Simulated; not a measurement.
# Structural relaxation of random alloy of the wurtzite AlN-BN line, x = 0.2778 (72 atoms)

Wanted: the relaxed structure of random alloy of the wurtzite AlN-BN line, x = 0.2778 (72 atoms) and its electronic structure.

Main program and level: unnamed code; Kohn-Sham DFT, PBE, PAW (set soft_2), plane waves.

Report form: the programs' logs are mostly left out.

### 1. The structure

The cell holds 72 atoms: 10 B, 36 N and 26 Al. Cell: a = 8.915 Å, b = 8.915 Å, c = 9.601 Å, α = 90.0°, β = 90.0°, γ = 120.0°. It derives from AlN (wurtzite AlN-BN) and BN, repeated 3×3×2. Wurtzite AlN-BN: 72 atoms, 10 of 36 Al sites given to B at random, cell and internal coordinates interpolated linearly between the end members (Vegard's rule); not relaxed, displaced by a Gaussian of 0.02 Å. Lattice constants are starting values near those of PBE.

Limits known from the start: The host structure and its lattice constant were typed by rule, without a check against the phase diagram.

### 2. Single point at the start

The forces at the start show how far the geometry lies from a minimum of this functional.

input.yaml reads:

```yaml
crystal:
  lattice:
    - [8.91462, 0.0, 0.0]
    - [-4.45731, 7.72029, 0.0]
    - [0.0, 0.0, 9.60076]
  atoms:
    - { symbol: B, position: [0.00285, 0.99842, 0.9989] }
    - { symbol: "N", position: [0.10982, 0.22446, 0.05476] }
    - { symbol: Al, position: [0.11404, 0.22025, 0.25066] }
    - { symbol: "N", position: [0.00133, 0.00379, 0.30526] }
    [... 62 atom lines left out ...]
    - { symbol: Al, position: [0.78095, 0.89159, 0.24916] }
    - { symbol: "N", position: [0.66779, 0.66521, 0.31363] }
    - { symbol: Al, position: [0.6614, 0.66211, 0.49656] }
    - { symbol: "N", position: [0.77433, 0.88599, 0.56363] }
    - { symbol: Al, position: [0.77531, 0.88541, 0.75232] }
    - { symbol: "N", position: [0.66375, 0.66346, 0.81138] }
kpoints:
  mp_grid: { grid: [2, 2, 2] }
hamiltonian:
  xc: pbe
scf:
  occupations: { method: fermi_dirac, width: 0.025 }
output:
  forces: true
```

Run with:

```
dft run input.yaml --threads 4 --pin off --max-ram 8192MiB --backend cpu --events-out ev --progress --plain --runs-dir out
```

Wall time 18 s (4 threads of Arm Neoverse V1, shared host); peak memory 3.3 GiB.

The run gave:

* free energy: -29422.8527 eV
* free energy per atom: -408.6507 eV/atom
* SCF cycles: 7
* r.m.s. force component: 1.572 eV/Å
* longest force: 5.551 eV/Å
* Fermi energy: 10.07 eV

The r.m.s. force component of 1.6 eV/Å sets the starting point.

Length of the force by element:

```tsv
element	coordination	atoms	mean length of the force (eV/Å)	spread	least	most
Al	all	26	1.09	0.489	0.36	2.10
B	all	10	0.600	0.216	0.277	0.985
N	all	36	3.27	1.72	0.381	5.55
```

### 3. Cell and atoms relaxed

The cell is relaxed with the atoms, since the starting lattice needn't suit this functional.

Changes to input.yaml since step 2:

```diff
@@ -15 +15,5 @@
   forces: true
+relax:
+  f_tol: 0.04
+  max_steps: 150
+  cell: {}
```

Run time: 6.4 min. Hardware: 4 threads; peak memory 3.5 GiB.

Relaxation path:

```tsv
step	energy less that of the first step (eV)	largest force component (eV/Å)	pressure (GPa)	volume (Å³)
1	0.0000	5.1996	9.85	660.76
2	-10.7010	2.9893	5.44	657.31
3	-14.3727	1.8303	0.32	667.94
4	-14.9140	0.2269	0.12	666.38
5	-14.9375	0.1007	0.06	667.00
6	-14.9489	0.1219	0.03	667.36
7	-14.9563	0.1395	0.02	667.60
8	-15.0064	0.6639	0.15	670.03
9	-14.9984	0.8778	0.28	673.11
10	-15.1219	1.0356	0.03	674.81
11	-15.2889	0.4609	-0.34	675.54
12	-15.3033	0.3957	-0.29	675.54
13	-15.3548	0.1319	-0.02	675.19
14	-15.3582	0.0271	-0.02	675.28
15*	-15.4260	0.0270	0.17	675.28
16	-15.4246	0.0083	0.00	675.87
17*	-15.4266	0.0083	0.00	675.87
```

Relaxation steps marked * repeat the geometry before them on a plane-wave basis chosen anew for their cell, so energy and pressure can jump there.

```tsv
cell as run	before	after	change
a (Å)	8.915	9.009	+1.1 %
b (Å)	8.915	9.049	+1.5 %
c (Å)	9.601	9.535	-0.7 %
α (°)	90.00	89.52	-0.5 %
β (°)	90.00	90.51	+0.6 %
γ (°)	120.00	119.59	-0.3 %
volume (Å³/atom)	9.18	9.39	+2.3 %
```

The atoms that moved most (Å, as changes of fractional coordinates times the final cell):

```tsv
atom	dx	dy	dz	length
B33	0.001	-0.578	-0.057	0.581
B57	0.326	0.285	-0.140	0.455
N42	-0.342	0.277	0.115	0.455
N34	-0.182	0.314	-0.123	0.383
N40	0.060	-0.132	0.297	0.331
N32	-0.162	-0.139	0.251	0.329
N26	-0.251	-0.185	0.054	0.316
N66	0.264	0.119	-0.114	0.311
```

The relaxation changed the energy by -214 meV/atom, and atoms moved by 0.21 Å r.m.s., 0.58 Å at most.

### 4. Local order after relaxation

Bonds before and after, by the cutoffs listed below:

```tsv
pair	bonds before	bonds after	mean before (Å)	mean after (Å)	spread before (Å)	spread after (Å)
N-Al	104	104	1.812	1.889	0.029	0.036
N-B	39	37	1.816	1.629	0.028	0.085
```

Density 3.23 g/cm³, 9.387 Å³ an atom.

Pair distribution functions g(r), in bins of 0.2 Å:

```tsv
r (Å)	total	N-N	N-Al	N-B	Al-Al	Al-B	B-B
1.40	0.10	0.00	0.00	0.69	0.00	0.00	0.00
1.60	1.09	0.00	0.00	7.85	0.00	0.00	0.00
1.80	2.15	0.00	5.20	1.98	0.00	0.00	0.00
2.00	1.14	0.00	3.15	0.00	0.00	0.00	0.00
2.20	0.00	0.00	0.00	0.00	0.00	0.00	0.00
2.40	0.03	0.00	0.00	0.13	0.00	0.00	0.88
2.60	0.61	1.80	0.04	0.31	0.00	0.44	3.13
2.80	0.93	1.08	0.33	0.00	0.96	3.25	4.79
3.00	2.90	4.71	0.39	0.83	7.55	4.53	1.84
3.20	1.28	2.27	0.52	1.38	1.67	0.93	1.04
3.40	1.02	0.25	1.91	1.68	0.00	0.09	1.42
3.60	1.07	0.03	2.23	1.74	0.00	0.08	0.43
3.80	0.49	0.20	0.89	0.67	0.00	0.14	0.78
4.00	0.53	0.46	0.43	1.13	0.34	0.51	0.34
4.20	1.20	1.02	1.24	1.26	1.39	1.23	0.61
4.40	1.06	0.72	1.35	1.54	0.71	0.70	0.56
4.60	0.93	0.47	1.62	1.09	0.15	0.44	0.75
4.80	0.66	0.67	0.84	0.46	0.38	0.67	0.48
5.00	0.69	1.15	0.13	0.51	0.92	1.47	1.08
5.20	1.29	2.00	0.31	0.36	2.97	2.17	0.99
5.40	1.32	2.03	0.85	0.77	1.38	1.89	1.47
5.60	1.37	1.31	1.42	1.23	1.54	1.32	1.54
5.80	0.89	1.04	0.64	0.95	0.95	1.18	1.13
6.00	0.98	0.86	1.11	1.10	0.98	0.78	0.00
6.20	1.05	0.16	1.91	1.61	0.19	0.62	0.69
6.40	0.93	0.47	1.65	1.34	0.06	0.12	0.26
6.60	0.79	0.65	0.83	1.13	0.73	0.64	0.61
6.80	0.97	1.11	0.78	0.78	1.24	1.27	0.46
```

Bonds by pair of elements; cutoffs follow the first minimum of g(r), held within bounds set by covalent radii, and pairs that aren't listed don't count as bonded:

```tsv
pair A-B	cutoff (Å)	bonds	mean length (Å)	spread (Å)	shortest (Å)	B about A	A about B
N-Al	2.33	104	1.89	0.036	1.82	2.89	4
N-B	1.89	37	1.63	0.085	1.45	1.03	3.7
```

How many atoms have how many bonded neighbours:

```tsv
element	mean	3	4
Al	4	0	26
B	3.7	3	7
N	3.92	3	33
```

Bond angles, per cent of each kind in bins of 5°:

```tsv
angle (°)	N-Al-N	Al-N-Al	Al-N-B	N-B-N	B-N-B
90–95	0.0	0.9	0.0	0.0	0.0
95–100	1.3	5.1	0.0	0.0	0.0
100–105	16.0	30.8	8.0	13.7	13.3
105–110	45.5	36.8	32.0	29.4	20.0
110–115	24.4	20.5	24.0	37.3	20.0
115–120	9.0	6.0	25.3	15.7	33.3
120–125	2.6	0.0	6.7	3.9	13.3
125–130	1.3	0.0	2.7	0.0	0.0
130–135	0.0	0.0	1.3	0.0	0.0
```

Bond angles (no mean is given where the spread exceeds 20°):

```tsv
angle	count	mean (°)	spread (°)
N-Al-N	156	109	5.1
Al-N-Al	117	107	4.8
Al-N-B	75	113	6.2
N-B-N	51	111	5
B-N-B	15	113	5.3
```

Bond length by coordination (bonds to H left out):

```tsv
element	coordination	atoms	mean bond length (Å)
B	3	3	1.51
B	4	7	1.67
N	3	3	1.65
N	4	33	1.83
```

Rings of the network by King's shortest-path rule, up to 12 atoms, one path for each pair of neighbours; H, halogens, alkali and alkaline-earth atoms are left out, and the last column divides by all other atoms, bonded or not:

```tsv
ring size (atoms)	rings	per network atom
6	123	1.71
8	6	0.083
```

Counting bonds as in the table, all Al atoms have 4, 70 % of B atoms have 4 and 92 % of N atoms have 4 bonded neighbours. The N-Al-N angle averages 109° with a spread of 5°. Rings of 6 atoms are the most common (95 % of those counted); sizes run from 6 to 8.

### 5. Single point at the relaxed geometry

One more single point at the end of the walk gives the fuller output and checks the residual forces.

input.yaml reads:

```yaml
crystal:
  lattice:
    - [9.00874, 0.02065, -0.04014]
    - [-4.48649, 7.85824, 0.03775]
    - [-0.04323, 0.02199, 9.53492]
  atoms:
    - { symbol: B, position: [0.00783, 0.99029, 0.99868] }
    - { symbol: "N", position: [0.11257, 0.19637, 0.04225] }
    - { symbol: Al, position: [0.11785, 0.21291, 0.24207] }
    - { symbol: "N", position: [0.01701, 0.98935, 0.30721] }
    [... 62 atom lines left out ...]
    - { symbol: Al, position: [0.78537, 0.89214, 0.24505] }
    - { symbol: "N", position: [0.666, 0.66796, 0.30193] }
    - { symbol: Al, position: [0.66835, 0.66764, 0.4997] }
    - { symbol: "N", position: [0.7783, 0.8921, 0.55788] }
    - { symbol: Al, position: [0.78155, 0.88868, 0.7575] }
    - { symbol: "N", position: [0.66767, 0.66223, 0.80458] }
kpoints:
  mp_grid: { grid: [2, 2, 2] }
hamiltonian:
  xc: pbe
scf:
  occupations: { method: fermi_dirac, width: 0.025 }
output:
  forces: true
  stress: true
  populations: true
  dos:
    method: { smearing: { sigma: 0.08 } }
    de: 0.05
    projected: { site_lists: { Al: [Al], B: [B], "N": ["N"] } }
  eigenvalues: true
  write_density: true
  write_potential: true
  volumetric_format: npy
```

Elapsed: 52 s, on 4 threads; peak memory 3.3 GiB; 3.4 min of CPU time.

The run gave:

```yaml
free_energy: -29438.2794 eV
free_energy_per_atom: -408.8650 eV/atom
scf_cycles: 9
pressure: 0.002392 GPa
r_m_s_force_component: 0.00273 eV/Å
longest_force: 0.01089 eV/Å
fermi_energy: 10.2 eV
spacing_of_highest_filled_and_lowest_empty_level: 3.421 eV
spilling_of_the_projection: 0.007029
```

Löwdin charges by element and coordination (they lack the spilled electrons, 0.028 e an atom on average):

```tsv
element	coordination	atoms	mean charge (e)	spread	least	most
Al	all	26	1.11	0.0221	1.08	1.16
B	all	10	0.338	0.0272	0.311	0.399
B	3	3	0.372	0.0237	0.341	0.399
B	4	7	0.324	0.0098	0.311	0.340
N	all	36	-0.843	0.173	-1.08	-0.428
N	3	3	-0.603	0.149	-0.792	-0.428
N	4	33	-0.865	0.158	-1.08	-0.497
```

Density of states as counts of states in windows of 1 eV (from the Fermi level), total and the larger projections:

```tsv
from (eV)	to (eV)	total	N p	Al p	B p	Al s	N s
-14	-10	0.0	0.0	0.0	0.0	0.0	0.0
-10	-9	10.9	6.7	1.0	0.6	0.6	0.3
-9	-8	23.3	14.3	2.6	2.2	2.2	0.8
-8	-7	26.1	16.8	3.0	2.0	2.6	1.2
-7	-6	27.6	18.7	2.9	2.5	1.8	1.3
-6	-5	31.8	23.2	3.6	2.6	1.3	0.7
-5	-4	40.5	32.2	4.0	2.0	1.0	0.7
-4	-3	41.6	35.9	3.3	1.0	0.5	0.3
-3	-2	11.7	10.5	0.5	0.3	0.1	0.1
-2	-1	2.4	2.1	0.1	0.1	0.0	0.1
-1	1	0.0	0.0	0.0	0.0	0.0	0.0
1	2	2.1	0.2	0.5	0.7	0.2	0.3
2	3	16.8	2.1	6.6	2.7	0.8	2.4
3	4	20.6	2.8	8.8	1.7	1.2	3.3
4	5	21.6	2.9	8.4	2.2	1.6	3.2
```

Between -19 and -14 eV lie 72 more states.

The levels nearest the highest filled one (over half full), pooled over k-points and spins:

```tsv
level less the highest filled one (eV)	occupation
-0.0807	2
-0.0741	2
-0.0406	2
-0.0297	2
-0.0192	2
0	2
3.42	0
3.48	0
3.49	0
3.63	0
3.64	0
3.65	0
```

Electrostatic potential energy in the ac plane at fractional y = 0.003, with atoms of B and N and Al within 0.2 Å of it. With pseudopotentials it is smooth inside the atoms' cores, unlike the true potential.

Ten even steps from '_' (-46 eV) to '@' (11 eV), each cell a mean:
```
__::##@@@@@@##--::++@@@@@@@@##**######@@@@@@@@%%--
**##@@@@@@@@@@%%%%@@@@@@@@@@%%######%%@@@@@@@@@@%%
++**@@@@@@@@%%==--##@@@@@@@@@@%%**##@@@@@@@@@@@@%%
__..**@@@@@@**____--%%@@@@@@@@++____**@@@@@@@@@@==
__..**@@@@@@##::..++%%%%%%%%%%==____++%%%%%%%%%%==
**##@@@@@@@@@@%%%%@@@@%%##%%@@##++++%%%%####%%@@%%
@@@@@@@@@@@@@@@@@@@@@@%%%%%%@@@@@@@@@@@@%%%%%%@@@@
@@@@@@@@@@@@@@@@@@@@@@@@@@@@@@@@@@@@@@@@@@@@@@@@@@
@@@@@@@@@@@@@@@@@@@@@@@@@@@@@@@@@@@@@@@@@@@@@@@@@@
####%%@@@@@@@@%%##%%@@@@@@@@@@%%%%%%@@@@@@@@@@@@##
##**##@@@@@@##**##**##@@@@@@%%******##@@@@@@@@##**
%%##**%%@@%%**##%%##**%%@@@@####%%%%**%%@@@@%%####
%%####%%@@%%**##%%####%%@@@@####%%%%**%%@@@@%%####
**##%%@@@@@@%%##**##%%@@@@@@%%##****##@@@@@@@@%%##
##%%@@@@@@@@@@%%%%%%@@@@@@@@@@%%%%%%@@@@@@@@@@@@%%
..::##@@@@@@%%==::++@@@@@@@@@@**==**@@@@@@@@@@@@**
____++@@@@@@##____..##@@@@@@##..__..##@@%%%%%%%%--
--==##%%%%%%%%--..==%%%%%%@@%%::__::%%%%####%%%%##
@@@@@@@@%%@@@@%%%%@@@@%%%%@@@@%%##%%@@%%####%%@@@@
@@@@@@@@@@@@@@@@@@@@@@@@@@@@@@@@@@@@@@@@%%%%@@@@@@
@@@@@@@@@@@@@@@@@@@@@@@@@@@@@@@@@@@@@@@@@@@@@@@@@@
%%@@@@@@@@@@@@%%##%%@@%%%%@@%%##****%%@@@@@@@@@@@@
--++%%@@@@@@##::..==%%##%%@@##**####**%%@@%%@@%%**
__..**@@@@@@**____::%%@@@@@@####%%%%**%%@@@@@@##::
```
Columns run along a (9.0 Å; values clipped at the 3rd and 97th percentile), rows up along c (9.5 Å). Atoms in or near the plane, at fractional coordinates: B at (0.01, 0.00), N at (0.02, 0.31), Al at (0.00, 0.50), N at (0.01, 0.82), B at (0.32, 0.01), N at (0.33, 0.30), Al at (0.33, 0.50), N at (0.31, 0.84), Al at (0.65, 0.01), N at (0.64, 0.29), Al at (0.66, 0.49), N at (0.66, 0.82).

Valence density in the ac plane at fractional y = 0.003, with atoms of B and N and Al within 0.2 Å of it. It is the smooth field of the valence electrons, not physical close to the nuclei.

Ten even steps from '0' (0.1 e/Å³) to '9' (3.6 e/Å³), each cell a mean:
```
1100000111000000000000001
2100001221000000110000001
4410002553100002331000002
8831014995100015984100014
9831013774100015994100015
3310001221000012542100012
0000000000000000110000000
0000000000000000000000000
0000000000000000000000000
0000000000001100000011000
0000000000011100000111100
0000000000000000000011000
0000000000000000000000000
0000000000000000000000000
3210000121000001110000001
8730001574100014541000014
9941013897200027972000015
6531012685210126862000013
1110001121100012321000001
0000000000000000000000000
0000000000011000000000000
0001110001122100000011100
1111111112232100000012111
0111011101111100000011111
```
Columns run along a (9.0 Å), rows up along c (9.5 Å). Atoms in or near the plane, at fractional coordinates: B at (0.01, 0.00), N at (0.02, 0.31), Al at (0.00, 0.50), N at (0.01, 0.82), B at (0.32, 0.01), N at (0.33, 0.30), Al at (0.33, 0.50), N at (0.31, 0.84), Al at (0.65, 0.01), N at (0.64, 0.29), Al at (0.66, 0.49), N at (0.66, 0.82).

Mean Löwdin charges: Al +1.11, B +0.34, N -0.84 e (they miss 0.70 % of the electrons, so they add up to more than the cell's charge). The largest share in the top eV of filled states is N p (91 % of the projected weight), and in the lowest eV of empty states Al p (38 % of the projected weight).

The surroundings of Al37, picked at random, nearest first, numbered as they follow in the input and with coordinates relative to it.

```tsv
atom	x	y	z	distance (Å)	bonds	Löwdin charge (e)
Al37	0.00	0.00	0.00	0.00	4	1.08
N30	1.47	-0.85	0.76	1.86	4	-1.03
N6	-1.52	-0.87	0.62	1.86	4	-1.04
N38	-0.08	1.75	0.64	1.86	4	-1.02
N36	0.10	-0.03	-1.90	1.90	4	-0.84
Al61	2.91	0.03	-0.03	2.91	4	1.08
Al3	-1.43	-0.93	-2.42	2.96	4	1.12
Al29	1.40	-2.61	0.03	2.97	4	1.11
B27	1.33	-0.91	-2.52	2.99	4	0.34
Al69	1.48	2.66	0.03	3.05	4	1.10
Al5	-1.47	-2.67	0.07	3.05	4	1.11
Al13	-3.06	0.05	0.02	3.06	4	1.10
Al35	-0.09	1.84	-2.44	3.06	4	1.11
```

The column of bonds counts only the pairs N-Al within 2.33 Å, N-B within 1.89 Å; other neighbours, such as metal atoms beside each other in a compound, aren't counted, and periodic images can show an atom twice.

### 6. K-mesh 3×3×3

A denser mesh tests the sampling of the Brillouin zone.

Changes to input.yaml since step 5:

```diff
@@ -8,3 +8,3 @@
 kpoints:
-  mp_grid: { grid: [2, 2, 2] }
+  mp_grid: { grid: [3, 3, 3] }
 hamiltonian:
@@ -22,4 +22 @@
   eigenvalues: true
-  write_density: true
-  write_potential: true
-  volumetric_format: npy
```

The job ended after 2.7 min (4 threads; peak memory 3.7 GiB).

Geometry and reference: those of the single point at the relaxed geometry.

Forces differ from those of the single point at the relaxed geometry by 1.4 meV/Å r.m.s.; the energy by -0.34 meV/atom. It took 2.7 min and 9 cycles; the reference's time can't be set against it, since the two runs asked for unlike analyses.

### 7. Coarser k-mesh (Γ alone)

 Besides, the k-mesh goes from 2×2×2 to 1×1×1.

Changes to input.yaml since step 6:

```diff
@@ -8,3 +8,3 @@
 kpoints:
-  mp_grid: { grid: [3, 3, 3] }
+  mp_grid: { grid: [1, 1, 1] }
 hamiltonian:
```

It took 6.1 s on 4 threads; peak memory 0.78 GiB.

Geometry and reference: those of the single point at the relaxed geometry.

Forces differ from those of the single point at the relaxed geometry by 72 meV/Å r.m.s.; the energy by +47 meV/atom, the pressure by +0.12 GPa and the gap by -0.070 eV.

(Continued in part 2 of 2.)

[Logs are printed without paths, hosts, clocks, repeated set-up lines and the standing remarks that a program may print on its own settings, such as how far it seeks lower states.]

[Hosts, paths, dates, database ids (printed as entryN), source tags and the programs' standing remarks are cut or masked in the printed files.]
